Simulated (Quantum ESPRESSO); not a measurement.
# Band extrema and thermoelectric coefficients of AlGa3As4 (ordered alloy, x = 0.75, cubic ordering, run in its primitive cell, cell built by hand), part 2 of 7

Aim: where do the bands of AlGa3As4 (ordered alloy, x = 0.75, cubic ordering, run in its primitive cell, cell built by hand) have their extrema, how heavy are electrons and holes, and what Seebeck coefficient follows?

Quantum ESPRESSO 7.5; DFT PBEsol, scalar-relativistic, plane waves, GBRV ultrasoft pseudopotentials.

So far, gap on the ground-state mesh (eV): step 2 (a first look on a coarse mesh) 0.780.

The structure was built from a prototype and need not be the compound's stable phase.

## Step 3: Relaxation

Gaps and masses hang on the geometry, which is therefore relaxed at this level first.

Input file relax.in:

```
&CONTROL
  calculation   = 'vc-relax'
  prefix        = 'x'
  outdir        = './tmp'
  pseudo_dir    = './pseudo'
  tprnfor       = .true.
  tstress       = .true.
  forc_conv_thr = 2.0d-05
  etot_conv_thr = 1.0d-07
  nstep         = 40
/
&SYSTEM
  ibrav       = 0
  nat         = 8
  ntyp        = 3
  ecutwfc     = 45.0
  ecutrho     = 270.0
  occupations = 'fixed'
  nbnd        = 42
/
&ELECTRONS
  conv_thr         = 1.0d-11
  mixing_beta      = 0.7
  electron_maxstep = 100
/
&IONS
/
&CELL
  press_conv_thr = 0.1
/
ATOMIC_SPECIES
 Ga     69.7230  Ga.upf
 Al     26.9815  Al.upf
 As     74.9216  As.upf
CELL_PARAMETERS angstrom
     5.655000000    0.000000000    0.000000000
     0.000000000    5.655000000    0.000000000
     0.000000000    0.000000000    5.655000000
ATOMIC_POSITIONS crystal
 Ga     0.000000000   0.000000000   0.500000000
 Ga     0.000000000   0.500000000   0.000000000
 Ga     0.500000000   0.000000000   0.000000000
 Al     0.500000000   0.500000000   0.500000000
 As     0.250000000   0.250000000   0.750000000
 As     0.250000000   0.750000000   0.250000000
 As     0.750000000   0.250000000   0.250000000
 As     0.750000000   0.750000000   0.750000000
K_POINTS automatic
 4 4 4 0 0 0
```

On the command line:

```bash
$ OMP_NUM_THREADS=1 mpirun -n 4 pw.x -nk 4 -in relax.in > relax.out
```

The program printed:

```text
[banner, memory and clock lines left out]
Program PWSCF v.7.5

     Message from routine setup:
     using ibrav=0 with symmetry is DISCOURAGED, use correct ibrav instead

     G-vector sticks info

     bravais-lattice index     =            0
     lattice parameter (alat)  =      10.6864  a.u.
     unit-cell volume          =    1220.3782 (a.u.)^3
     number of atoms/cell      =            8
     number of atomic types    =            3
     number of electrons       =        80.00
     number of Kohn-Sham states=           42
     kinetic-energy cutoff     =      45.0000  Ry
     charge density cutoff     =     270.0000  Ry
     scf convergence threshold =      1.0E-11
     mixing beta               =       0.7000
     number of iterations used =            8  plain     mixing
     energy convergence thresh.=      1.0E-07
     force convergence thresh. =      2.0E-05
     press convergence thresh. =      1.0E-01
     Exchange-correlation= SLA  PW   PSX  PSC
                           (   1   4  10   8   0   0   0)
     nstep                     =           40

     celldm(1)=  10.686401  celldm(2)=   0.000000  celldm(3)=   0.000000
     celldm(4)=   0.000000  celldm(5)=   0.000000  celldm(6)=   0.000000

     crystal axes: (cart. coord. in units of alat)
               a(1) = (   1.000000   0.000000   0.000000 )
               a(2) = (   0.000000   1.000000   0.000000 )
               a(3) = (   0.000000   0.000000   1.000000 )

     reciprocal axes: (cart. coord. in units 2 pi/alat)
               b(1) = (  1.000000  0.000000  0.000000 )
               b(2) = (  0.000000  1.000000  0.000000 )
               b(3) = (  0.000000  0.000000  1.000000 )

     PseudoPot. # 1 for Ga read from file:
     ./pseudo/Ga.upf
     Pseudo is Ultrasoft + core correction, Zval = 19.0
     Using radial grid of  871 points,  6 beta functions with:
                l(1) =   0
                l(2) =   0
                l(3) =   1
                l(4) =   1
                l(5) =   2
                l(6) =   2
     Q(r) pseudized with  8 coefficients,  rinner =    1.250   1.250   1.250
                                                       1.250   1.250

     PseudoPot. # 2 for Al read from file:
     ./pseudo/Al.upf
     Pseudo is Ultrasoft + core correction, Zval =  3.0
     Using radial grid of  893 points,  3 beta functions with:
                l(1) =   0
                l(2) =   1
                l(3) =   2
     Q(r) pseudized with  8 coefficients,  rinner =    0.900   0.900   0.900
                                                       0.900   0.900

     PseudoPot. # 3 for As read from file:
     ./pseudo/As.upf
     Pseudo is Ultrasoft + core correction, Zval =  5.0
     Using radial grid of  875 points,  6 beta functions with:
                l(1) =   0
                l(2) =   0
                l(3) =   1
                l(4) =   1
                l(5) =   2
                l(6) =   2
     Q(r) pseudized with  8 coefficients,  rinner =    1.300   1.300   1.300
                                                       1.300   1.300

     atomic species   valence    mass     pseudopotential
     Ga               19.00    69.72300     Ga( 1.00)
     Al                3.00    26.98150     Al( 1.00)
     As                5.00    74.92160     As( 1.00)

     24 Sym. Ops. (no inversion) found

   Cartesian axes

     site n.     atom                  positions (alat units)
         1        Ga     tau(   1) = (   0.0000000   0.0000000   0.5000000  )
         2        Ga     tau(   2) = (   0.0000000   0.5000000   0.0000000  )
         3        Ga     tau(   3) = (   0.5000000   0.0000000   0.0000000  )
         4        Al     tau(   4) = (   0.5000000   0.5000000   0.5000000  )
         5        As     tau(   5) = (   0.2500000   0.2500000   0.7500000  )
         6        As     tau(   6) = (   0.2500000   0.7500000   0.2500000  )
         7        As     tau(   7) = (   0.7500000   0.2500000   0.2500000  )
         8        As     tau(   8) = (   0.7500000   0.7500000   0.7500000  )

     number of k points=    10
                       cart. coord. in units 2pi/alat
        k(    1) = (   0.0000000   0.0000000   0.0000000), wk =   0.0312500
        k(    2) = (   0.0000000   0.0000000   0.2500000), wk =   0.1875000
        k(    3) = (   0.0000000   0.0000000  -0.5000000), wk =   0.0937500
        k(    4) = (   0.0000000   0.2500000   0.2500000), wk =   0.3750000
        k(    5) = (   0.0000000   0.2500000  -0.5000000), wk =   0.3750000
        k(    6) = (   0.0000000  -0.5000000  -0.5000000), wk =   0.0937500
        k(    7) = (   0.2500000   0.2500000   0.2500000), wk =   0.2500000
        k(    8) = (   0.2500000   0.2500000  -0.5000000), wk =   0.3750000
        k(    9) = (   0.2500000  -0.5000000  -0.5000000), wk =   0.1875000
        k(   10) = (  -0.5000000  -0.5000000  -0.5000000), wk =   0.0312500

     Dense  grid:    91623 G-vectors     FFT dimensions: (  60,  60,  60)

     Smooth grid:    49557 G-vectors     FFT dimensions: (  45,  45,  45)

     Initial potential from superposition of free atoms

     starting charge      76.9967, renormalised to      80.0000
     Starting wfcs are   56 randomized atomic wfcs

     per-process dynamical memory:    91.3 Mb

     Self-consistent Calculation

     iteration #  1     ecut=    45.00 Ry     beta= 0.70
     Davidson diagonalization with overlap
     ethr =  1.00E-02,  avg # of iterations =  2.5

     total energy              =   -1404.16119735 Ry
     estimated scf accuracy    <      12.60603968 Ry

     iteration #  2     ecut=    45.00 Ry     beta= 0.70
     Davidson diagonalization with overlap
     ethr =  1.00E-02,  avg # of iterations =  3.0

     total energy              =   -1409.93996085 Ry
     estimated scf accuracy    <      12.35912520 Ry

     iteration #  3     ecut=    45.00 Ry     beta= 0.70
     Davidson diagonalization with overlap
     ethr =  1.00E-02,  avg # of iterations =  2.0

     total energy              =   -1411.72634479 Ry
     estimated scf accuracy    <       0.50132056 Ry

     iteration #  4     ecut=    45.00 Ry     beta= 0.70
     Davidson diagonalization with overlap
     ethr =  6.27E-04,  avg # of iterations =  2.3

     total energy              =   -1411.74897027 Ry
     estimated scf accuracy    <       0.07693747 Ry

     iteration #  5     ecut=    45.00 Ry     beta= 0.70
     Davidson diagonalization with overlap
     ethr =  9.62E-05,  avg # of iterations =  4.9

     total energy              =   -1411.77016880 Ry
     estimated scf accuracy    <       0.00039111 Ry

     iteration #  6     ecut=    45.00 Ry     beta= 0.70
[...]
total   stress  (Ry/bohr**3)                   (kbar)     P=       -0.02
  -0.00000011   0.00000000   0.00000000           -0.02        0.00        0.00
   0.00000000  -0.00000011   0.00000000            0.00       -0.02        0.00
   0.00000000   0.00000000  -0.00000011            0.00        0.00       -0.02

     Energy error            =      2.2E-08 Ry
     Gradient error          =      3.2E-05 Ry/Bohr
     Cell gradient error     =      1.7E-02 kbar

     number of scf cycles    =   5
     number of bfgs steps    =   4

     enthalpy           old  =   -1411.7712273620 Ry
     enthalpy           new  =   -1411.7712273842 Ry

     CASE: enthalpy          _new < enthalpy          _old

     Message from routine bfgs :: compute_trust_radius:
     history already reset at previous step: stopping
     small trust_radius: resetting bfgs history

     new trust radius        =       0.0000560556 bohr
     new conv_thr            =            1.0E-13 Ry

     new unit-cell volume =   1224.87215 a.u.^3 (   181.50733 Ang^3 )
     density =      4.90216 g/cm^3

CELL_PARAMETERS (angstrom)
   5.661932921   0.000000000   0.000000000
   0.000000000   5.661932921   0.000000000
   0.000000000   0.000000000   5.661932921

ATOMIC_POSITIONS (crystal)
[...]
Writing config-only to output data dir ./tmp/x.save/ :
     XML data file
     NEW-OLD atomic charge density approx. for the potential
     New effective cutoffs (rho, wfc):  269.33   44.87

     per-process dynamical memory:   113.8 Mb

     Self-consistent Calculation

     iteration #  1     ecut=    45.00 Ry     beta= 0.70
     Davidson diagonalization with overlap
     ethr =  1.00E-06,  avg # of iterations =  2.0

     Threshold (ethr) on eigenvalues was too large:
     Diagonalizing with lowered threshold

     Davidson diagonalization with overlap
     ethr =  3.37E-13,  avg # of iterations =  7.3

     total energy              =   -1411.77122740 Ry
     estimated scf accuracy    <          5.8E-10 Ry

     iteration #  2     ecut=    45.00 Ry     beta= 0.70
     Davidson diagonalization with overlap
     ethr =  7.20E-13,  avg # of iterations =  3.9

     total energy              =   -1411.77122740 Ry
     estimated scf accuracy    <          5.7E-10 Ry

     iteration #  3     ecut=    45.00 Ry     beta= 0.70
     Davidson diagonalization with overlap
     ethr =  7.16E-13,  avg # of iterations =  2.9

     total energy              =   -1411.77122740 Ry
     estimated scf accuracy    <          4.5E-12 Ry

     iteration #  4     ecut=    45.00 Ry     beta= 0.70
     Davidson diagonalization with overlap
     ethr =  1.00E-13,  avg # of iterations =  1.7

     total energy              =   -1411.77122740 Ry
     estimated scf accuracy    <          1.3E-12 Ry

     iteration #  5     ecut=    45.00 Ry     beta= 0.70
     Davidson diagonalization with overlap
     ethr =  1.00E-13,  avg # of iterations =  1.0

     total energy              =   -1411.77122740 Ry
     estimated scf accuracy    <          3.8E-13 Ry

     iteration #  6     ecut=    45.00 Ry     beta= 0.70
     Davidson diagonalization with overlap
     ethr =  1.00E-13,  avg # of iterations =  1.0

     End of self-consistent calculation

          k = 0.0000 0.0000 0.0000 (  6235 PWs)   bands (ev):

[...]
k = 0.0000 0.0000 0.2497 (  6239 PWs)   bands (ev):

[...]
k = 0.0000 0.0000-0.4994 (  6174 PWs)   bands (ev):

[...]
8.4550   8.6428

          k = 0.0000 0.2497 0.2497 (  6226 PWs)   bands (ev):

[...]
8.4217   8.9125

          k = 0.0000 0.2497-0.4994 (  6212 PWs)   bands (ev):

[...]
9.4603   9.6492

          k = 0.0000-0.4994-0.4994 (  6216 PWs)   bands (ev):

[...]
9.1579   9.2894

          k = 0.2497 0.2497 0.2497 (  6217 PWs)   bands (ev):

[...]
8.1231   8.6098

          k = 0.2497 0.2497-0.4994 (  6238 PWs)   bands (ev):

[...]
8.7335   8.9537

          k = 0.2497-0.4994-0.4994 (  6216 PWs)   bands (ev):

[...]
-8.0948  -8.0945  -8.0428  -8.0423  -8.0423  -8.0406  -8.0397  -8.0397
    -4.4352  -4.4329  -4.4329  -4.2086   0.3679   0.3679   0.3839   1.0031
     4.2545   4.2657   4.2657   4.3767   5.3982   5.4060   5.4060   5.4647
     8.5678   8.6288

          k =-0.4994-0.4994-0.4994 (  6152 PWs)   bands (ev):

   -87.5106 -87.5106 -87.5106 -87.5104 -87.5104 -87.5104 -87.5097 -87.5094
   -87.5094  -8.1989  -8.1661  -8.1661  -8.1661  -8.1007  -8.1007  -8.1007
    -8.0952  -8.0952  -8.0419  -8.0419  -8.0419  -8.0378  -8.0378  -8.0378
    -4.3750  -4.3750  -4.3750  -4.1500  -0.0282  -0.0282  -0.0282   0.5770
     5.4167   5.4167   5.4167   5.4584   5.4584   5.4985   5.4985   5.4985
     7.4889   7.4889

     highest occupied, lowest unoccupied level (ev):     6.5076    7.2635

!    total energy              =   -1411.77122740 Ry
     estimated scf accuracy    <          7.9E-14 Ry

     The total energy is the sum of the following terms:
     one-electron contribution =   -1300.41739594 Ry
     hartree contribution      =     676.10076439 Ry
     xc contribution           =    -273.46891929 Ry
     ewald contribution        =    -513.98567656 Ry

     convergence has been achieved in   6 iterations

     Forces acting on atoms (cartesian axes, Ry/au):

     atom    1 type  1   force =     0.00000000    0.00000000    0.00000000
     atom    2 type  1   force =     0.00000000    0.00000000    0.00000000
     atom    3 type  1   force =     0.00000000    0.00000000    0.00000000
     atom    4 type  2   force =     0.00000000    0.00000000    0.00000000
     atom    5 type  3   force =     0.00002354    0.00002354   -0.00002354
     atom    6 type  3   force =     0.00002354   -0.00002354    0.00002354
     atom    7 type  3   force =    -0.00002354    0.00002354    0.00002354
     atom    8 type  3   force =    -0.00002354   -0.00002354   -0.00002354

     Total force =     0.000082     Total SCF correction =     0.000000

     Computing stress (Cartesian axis) and pressure

          total   stress  (Ry/bohr**3)                   (kbar)     P=       -0.01
  -0.00000007   0.00000000   0.00000000           -0.01        0.00        0.00
   0.00000000  -0.00000007   0.00000000            0.00       -0.01        0.00
   0.00000000   0.00000000  -0.00000007            0.00        0.00       -0.01

     Message from routine bfgs:
     history already reset at previous step: exiting
     Energy error            =      1.2E-08 Ry
     Gradient error          =      2.4E-05 Ry/Bohr
     Cell gradient error     =      1.0E-02 kbar

     bfgs failed after   6 scf cycles and   5 bfgs steps, convergence not achieved
     (criteria: energy <  1.0E-07 Ry, force <  2.0E-05 Ry/Bohr, cell <  1.0E-01 kbar)

     End of BFGS Geometry Optimization

     Final enthalpy           =   -1411.7712273966 Ry

     File ./tmp/x.bfgs deleted, as requested
Begin final coordinates
     new unit-cell volume =   1224.87215 a.u.^3 (   181.50733 Ang^3 )
     density =      4.90216 g/cm^3

CELL_PARAMETERS (angstrom)
   5.661932921   0.000000000   0.000000000
   0.000000000   5.661932921   0.000000000
   0.000000000   0.000000000   5.661932921

ATOMIC_POSITIONS (crystal)
Ga               0.0000000000        0.0000000000        0.5000000000
Ga               0.0000000000        0.5000000000        0.0000000000
Ga               0.5000000000        0.0000000000        0.0000000000
Al               0.5000000000        0.5000000000        0.5000000000
As               0.2500994726        0.2500994726        0.7499005274
As               0.2500994726        0.7499005274        0.2500994726
As               0.7499005274        0.2500994726        0.2500994726
As               0.7499005274        0.7499005274        0.7499005274
End final coordinates

     Writing config-only to output data dir ./tmp/x.save/ :
     XML data file

     XML data file, charge density, pseudopotentials, collected wavefunctions
```

It took 90 s on 4 MPI ranks of Intel Xeon Platinum 8375C at 2.90GHz (Ice Lake), shared host; peak memory 0.21 GiB; 6 min of CPU time.

Relaxation path:

| step | energy less that of the first step (eV) | largest force (eV/Å) | volume (Å³) |
| --- | --- | --- | --- |
| 1 | 0.0000 | 0.0136 | 180.84 |
| 2 | -0.0003 | 0.0100 | 181.09 |
| 3 | -0.0005 | 0.0054 | 181.36 |
| 4 | -0.0006 | 0.0020 | 181.51 |
| 5 | -0.0006 | 0.0014 | 181.51 |
| 6 | -0.0006 | 0.0010 | 181.51 |

| conventional cell, symmetrised | before | after | change |
| --- | --- | --- | --- |
| a (Å) | 5.655 | 5.662 | +0.1 % |
| b (Å) | 5.655 | 5.662 | +0.1 % |
| c (Å) | 5.655 | 5.662 | +0.1 % |
| volume (Å³/atom) | 22.61 | 22.69 | +0.4 % |

This step gave:

| Property | Result |
| --- | --- |
| free energy | -19208.1261 eV |
| energy per atom | -2401.0158 eV |
| volume per atom | 22.69 Å³ |
| pressure | -0.001 GPa |
| gap on the ground-state mesh | 0.7559 eV |

The cell grew by 0.4 % in volume.

(Continued in part 3 of 7.)

[Launcher and loader lines and one remark on files are left out of these logs.]

[Logs are printed without paths, hosts, clocks, repeated set-up lines and the standing remarks that a program may print on its own settings, such as how far it seeks lower states.]

[Hosts, paths, dates, database ids (printed as entryN), source tags and the programs' standing remarks are cut or masked in the printed files.]
